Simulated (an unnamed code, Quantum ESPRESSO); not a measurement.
# hBN, 2 layers, AB stacking against a metal electrode, part 5 of 5

Aim: potential against charge for hBN, 2 layers, AB stacking facing a metal electrode, and the capacitance that follows.

Quantum ESPRESSO 7.5; plane-wave DFT, PBE, GBRV ultrasoft pseudopotentials; geometry by the unnamed code with PAW datasets.

So far. Step 8 (SCF with pw.x: charge 0.0328 e): Gauss's law asks for a slope of 180.95 q/A = 1.090 eV/Å in the gap; the run gives 1.091. Step 10 (Self-consistent run: between two electrodes with a …): The set field of 0.103 V/Å over 19.3 Å is a bias of 1.98 V; the two ends of the cell differ by 1.98 eV. The slope in the vacuum is 0.138 eV/Å in size, more than the set field, because the slab carries little of the drop.

## (12) SCF with pw.x, with tot_charge = -0.5

Another try, with an input changed as a hurried user might.

q3.bad.in

```
&control
  prefix = 'q3.bad'
  outdir = './out'
  pseudo_dir = './pseudo'
  calculation = 'scf'
  tprnfor = .true.
/
&system
  ibrav = 0
  nat = 4
  ntyp = 2
  ecutwfc = 40
  ecutrho = 200
  occupations = 'smearing'
  smearing = 'fd'
  degauss = 0.004
  assume_isolated = 'esm'
  esm_bc = 'bc3'
  tot_charge = -0.5
/
&electrons
  conv_thr = 1e-08
  mixing_beta = 0.4
  electron_maxstep = 100
  mixing_mode = 'local-TF'
/
ATOMIC_SPECIES
  N   14.0070  n_pbe_v1.2.uspp.F.UPF
  B   10.8100  b_pbe_v1.4.uspp.F.UPF
CELL_PARAMETERS angstrom
  2.50756605544801 -0.00000000000000 -0.00000000000000
  -1.25378302772401 2.17161590568552 0.00000000000000
  -0.00000000000000 0.00000000000000 19.30000000000000
ATOMIC_POSITIONS crystal
  N   0.666666666667 0.333333333333 0.016913372972
  B   0.333333333333 0.666666666667 0.016977086828
  N   0.000000000000 -0.000000000000 0.190340513039
  B   0.666666666667 0.333333333333 0.190231777340
K_POINTS automatic
  36 36 1 0 0 0
```

Launch:

```sh
OMP_NUM_THREADS=1 mpirun -n 4 pw.x -nk 4 -in q3.bad.in > q3.bad.out
```

What it wrote:

```text
[banner, memory and clock lines left out]
Program PWSCF v.7.5 starts

          URL

     Message from routine setup:
     using ibrav=0 with symmetry is DISCOURAGED, use correct ibrav instead

     G-vector sticks info

     bravais-lattice index     =            0
     lattice parameter (alat)  =       4.7386  a.u.
     unit-cell volume          =     709.2336 (a.u.)^3
     number of atoms/cell      =            4
     number of atomic types    =            2
     number of electrons       =        16.50
     number of Kohn-Sham states=           12
     kinetic-energy cutoff     =      40.0000  Ry
     charge density cutoff     =     200.0000  Ry
     scf convergence threshold =      1.0E-08
     mixing beta               =       0.4000
     number of iterations used =            8  local-TF  mixing
     Exchange-correlation=  SLA  PW   PBX  PBC
                           (   1   4   3   4   0   0   0)

     Effective Screening Medium Method
     Boundary Conditions: Vacuum-Slab-Metal
     total charge in unit cell        =  -0.5000
     grid points for fit at edges     =        4

     celldm(1)=   4.738613  celldm(2)=   0.000000  celldm(3)=   0.000000
     celldm(4)=   0.000000  celldm(5)=   0.000000  celldm(6)=   0.000000

     crystal axes: (cart. coord. in units of alat)
               a(1) = (   1.000000  -0.000000  -0.000000 )
               a(2) = (  -0.500000   0.866025   0.000000 )
               a(3) = (  -0.000000   0.000000   7.696707 )

     reciprocal axes: (cart. coord. in units 2 pi/alat)
               b(1) = (  1.000000  0.577350  0.000000 )
               b(2) = (  0.000000  1.154701  0.000000 )
               b(3) = (  0.000000  0.000000  0.129926 )

     PseudoPot. # 1 for N  read from file:
     ./pseudo/n_pbe_v1.2.uspp.F.UPF
     Pseudo is Ultrasoft + core correction, Zval =  5.0
     Generated by new atomic code, or converted to UPF format
     Using radial grid of  729 points,  4 beta functions with:
                l(1) =   0
                l(2) =   0
                l(3) =   1
                l(4) =   1
     Q(r) pseudized with  8 coefficients,  rinner =    0.900   0.900   0.900

     PseudoPot. # 2 for B  read from file:
     ./pseudo/b_pbe_v1.4.uspp.F.UPF
     Pseudo is Ultrasoft + core correction, Zval =  3.0
     Generated by new atomic code, or converted to UPF format
     Using radial grid of  781 points,  4 beta functions with:
                l(1) =   0
                l(2) =   0
                l(3) =   1
                l(4) =   1
     Q(r) pseudized with  8 coefficients,  rinner =    1.100   1.100   1.100

     atomic species   valence    mass     pseudopotential
     N                 5.00    14.00700     N ( 1.00)
     B                 3.00    10.81000     B ( 1.00)

      6 Sym. Ops. (no inversion) found

   Cartesian axes

     site n.     atom                  positions (alat units)
[...]
total energy              =     -54.17493336 Ry
     estimated scf accuracy    <       0.14104986 Ry

     iteration # 95     ecut=    40.00 Ry     beta= 0.40
     Davidson diagonalization with overlap
     ethr =  3.71E-04,  avg # of iterations =  1.0

     negative rho (up, down):  3.521E-02 0.000E+00

     total energy              =     -54.02006611 Ry
     estimated scf accuracy    <       0.04584499 Ry

     iteration # 96     ecut=    40.00 Ry     beta= 0.40
     Davidson diagonalization with overlap
     c_bands:  2 eigenvalues not converged
     ethr =  2.78E-04,  avg # of iterations =  2.5

     negative rho (up, down):  2.747E-02 0.000E+00

     total energy              =     -54.29472573 Ry
     estimated scf accuracy    <       0.02506071 Ry

     iteration # 97     ecut=    40.00 Ry     beta= 0.40
     Davidson diagonalization with overlap
     c_bands:  3 eigenvalues not converged
     c_bands:  2 eigenvalues not converged
     c_bands:  2 eigenvalues not converged
     c_bands:  2 eigenvalues not converged
     c_bands:  1 eigenvalues not converged
     ethr =  1.52E-04,  avg # of iterations =  7.8

     negative rho (up, down):  2.060E-02 0.000E+00

     total energy              =     -54.38354493 Ry
     estimated scf accuracy    <       0.15898169 Ry

     iteration # 98     ecut=    40.00 Ry     beta= 0.40
     Davidson diagonalization with overlap
     c_bands:  1 eigenvalues not converged
     c_bands:  1 eigenvalues not converged
     ethr =  1.52E-04,  avg # of iterations = 10.0

     negative rho (up, down):  1.292E-02 0.000E+00

     total energy              =     -54.33498702 Ry
     estimated scf accuracy    <       0.25264021 Ry

     iteration # 99     ecut=    40.00 Ry     beta= 0.40
     Davidson diagonalization with overlap
     ethr =  1.52E-04,  avg # of iterations =  2.4

     negative rho (up, down):  9.760E-03 0.000E+00

     total energy              =     -54.37966085 Ry
     estimated scf accuracy    <       0.00469341 Ry

     iteration #100     ecut=    40.00 Ry     beta= 0.40
     Davidson diagonalization with overlap
     c_bands:  1 eigenvalues not converged
     c_bands:  1 eigenvalues not converged
     c_bands:  2 eigenvalues not converged
     c_bands:  2 eigenvalues not converged
     c_bands:  2 eigenvalues not converged
     c_bands:  1 eigenvalues not converged
     c_bands:  1 eigenvalues not converged
     c_bands:  1 eigenvalues not converged
     c_bands:  2 eigenvalues not converged
     c_bands:  1 eigenvalues not converged
     c_bands:  1 eigenvalues not converged
     c_bands:  1 eigenvalues not converged
     c_bands:  1 eigenvalues not converged
     ethr =  2.84E-05,  avg # of iterations = 14.2

     negative rho (up, down):  8.726E-03 0.000E+00

     total energy              =     -54.44122555 Ry
     estimated scf accuracy    <       0.00154299 Ry

     End of self-consistent calculation

     convergence NOT achieved after 100 iterations: stopping

     XML data file, charge density

Note: The following floating-point exceptions are signalling: IEEE_DIVIDE_BY_ZERO IEEE_UNDERFLOW_FLAG
Note: The following floating-point exceptions are signalling: IEEE_DIVIDE_BY_ZERO IEEE_UNDERFLOW_FLAG
Note: The following floating-point exceptions are signalling: IEEE_DIVIDE_BY_ZERO IEEE_UNDERFLOW_FLAG
Note: The following floating-point exceptions are signalling: IEEE_DIVIDE_BY_ZERO IEEE_UNDERFLOW_FLAG
```

The run ended without convergence. The estimated SCF accuracy went from 925 Ry in the first cycle kept to 0.00154 Ry at best and 0.00154 Ry in the last. The change made on purpose: far too many extra electrons.

More iterations help only where the error still falls; otherwise the mixing, the start or the set-up has to change.

## (13) A check by hand

Between the smallest and the largest positive charge, Δq = 0.0246 e on A = 5.445 Å² and ΔV = 4.162 V. C = Δq/(A ΔV) = 1.0854e-03 e/(V Å²) = 1.74 µF/cm² (1 e/Å² = 1602 µC/cm²). A plate capacitor with that value has a gap of ε₀/C = 8.854/1.74 = 5.09 Å.

## (14) Outcome

| Property | Result |
| --- | --- |
| capacitance with holes added | 1.74 μF/cm² |
| top atoms to the electrode | 5.98 Å |
| far vacuum over the Fermi level at the smaller hole charge | 5.64 eV |

**Reading.** Across 6.0 Å of vacuum the capacitance comes to 1.74 μF/cm² with holes added (PBE, GBRV ultrasoft). The sheet has a gap. Between the smallest electron and hole charges the Fermi level crosses it, so zero charge holds over a whole range of potentials and the capacitance dips there. On the doped sides ε₀/C comes to 5.10 Å (holes), against 5.98 Å from the top atoms to the electrode: the reach of the charge in front of the atoms shortens it, the sheet's density of states lengthens it. 2 runs lost electrons across the gap and stay out of the fit. The ions are fixed at the PBE-D3(BJ) geometry, so no force or energy of the charged cells enters. The mesh and the smearing resolve small carrier pockets only roughly.

[Logs are printed without paths, hosts, clocks, repeated set-up lines and the standing remarks that a program may print on its own settings, such as how far it seeks lower states.]

[Hosts, paths, dates, database ids (printed as entryN), source tags and the programs' standing remarks are cut or masked in the printed files.]

[Maps of the electrostatic potential energy from the unnamed code leave out the sawtooth potential of an applied field or a dipole correction, so their vacuum need not be flat; planar profiles and work functions include it.]
